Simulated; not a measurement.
```
! title: CaMgBeN2 (built on the sites of a database entry of MgBe2N2): relaxing the cell for a phonon run
! method: DFT PBE, scalar-relativistic, plane waves, norm-conserving pseudopotentials
! program: unnamed code
! settings of one run: cutoff 1800 eV, 9×9×4 k-mesh, fixed occupations
! cost: 4 runs, 85 s in all on 8 threads of Arm Neoverse V2, shared host (the runs of this entry)
! notes: The structure was built from a prototype and need not be the compound’s stable phase. The program’s warnings: metallic iterate. The starting cell was built on a prototype and not taken from a measurement, so the phase need not exist.
! space group after relaxation (within 0.01 Å): P3m1
! lattice constant a: 3.184 Å
! lattice constant b: 3.184 Å
! lattice constant c: 6.789 Å
! volume per atom: 11.9 Å³
! gap on the k-mesh: 1.20 eV
CELL_PARAMETERS angstrom
3.18364 0.00000 0.00000
-1.59182 2.75712 0.00000
0.00000 0.00000 6.78942
ATOMIC_POSITIONS crystal
Mg 0.00000 0.00000 0.98976
Ca 0.33333 0.66667 0.64281
Be 0.66667 0.33333 0.26794
N 0.33333 0.66667 0.26480
N 0.66667 0.33333 0.83469
```

[Logs are printed without paths, hosts, clocks, repeated set-up lines and the standing remarks that a program may print on its own settings, such as how far it seeks lower states.]

[Hosts, paths, dates, database ids (printed as entryN), source tags and the programs' standing remarks are cut or masked in the printed files.]
